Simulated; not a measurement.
Entries from a set of simulations; values are calculated unless marked as measured.

```cif
data_si10bih
_symmetry_space_group_name_H-M 'P 1'
_symmetry_Int_Tables_number 1
_cell_length_a 3.8396
_cell_length_b 3.8396
_cell_length_c 34.3238
_cell_angle_alpha 90.000
_cell_angle_beta 90.000
_cell_angle_gamma 120.000
_cell_volume 438.22
loop_
_atom_site_label
_atom_site_type_symbol
_atom_site_fract_x
_atom_site_fract_y
_atom_site_fract_z
_atom_site_occupancy
H1 H 0.00000 0.00000 0.26200 1
Si2 Si 0.00000 0.00000 0.30591 1
Si3 Si 0.66667 0.33333 0.32874 1
Si4 Si 0.66667 0.33333 0.39725 1
Si5 Si 0.33333 0.66667 0.42008 1
Si6 Si 0.33333 0.66667 0.48860 1
Si7 Si 0.00000 0.00000 0.51153 1
Si8 Si 0.00000 0.00000 0.58006 1
Si9 Si 0.66667 0.33333 0.60295 1
Si10 Si 0.66667 0.33333 0.67146 1
Si11 Si 0.33333 0.66667 0.69847 1
Bi12 Bi 0.00000 0.00000 0.75949 1
_calc_subject 'Surface bands of Si(111)-(1x1)-Bi, H3 site, H below'
_calc_method 'plane-wave DFT, PBEsol, built-in PAW (and 2 further levels or steps)'
_calc_program 'unnamed code'
_calc_settings_of_one_run 'cutoff 420 eV, 12×12×1 k-mesh, smearing width 0.05 eV, surface Si(111)-(1x1)-Bi, H3 site, H below'
_calc_cost '5 runs, 24 min in all on 4 threads of Arm Neoverse N1, shared host (the runs of this entry)'
_calc_notes 'The program’s warnings: xc potential rough in thin density. The in-plane lattice is held at a typed value, so part of the relaxation answers the strain against the functional’s own lattice constant. Image-potential states are missing at this level, since the potential falls off too fast in the vacuum.'
_calc_work_function_upper_face '4.44 eV'
_calc_work_function_lower_face '4.63 eV'
_calc_largest_split_over_2k_that_stays_linear_in_k '2.45 eV Å'
_calc_surface_weighted_level_nearest_the_fermi_level_at_the_zone_centre '1.79 eV'
_calc_surface_weighted_level_nearest_the_fermi_level_at_k '0.215 eV'
_calc_surface_weighted_level_nearest_the_fermi_level_at_m '-0.680 eV'
```

[Logs are printed without paths, hosts, clocks, repeated set-up lines and the standing remarks that a program may print on its own settings, such as how far it seeks lower states.]

[Hosts, paths, dates, database ids (printed as entryN), source tags and the programs' standing remarks are cut or masked in the printed files.]

[Maps of the electrostatic potential energy from the program leave out the sawtooth potential of an applied field or a dipole correction, so their vacuum need not be flat; planar profiles and work functions include it.]
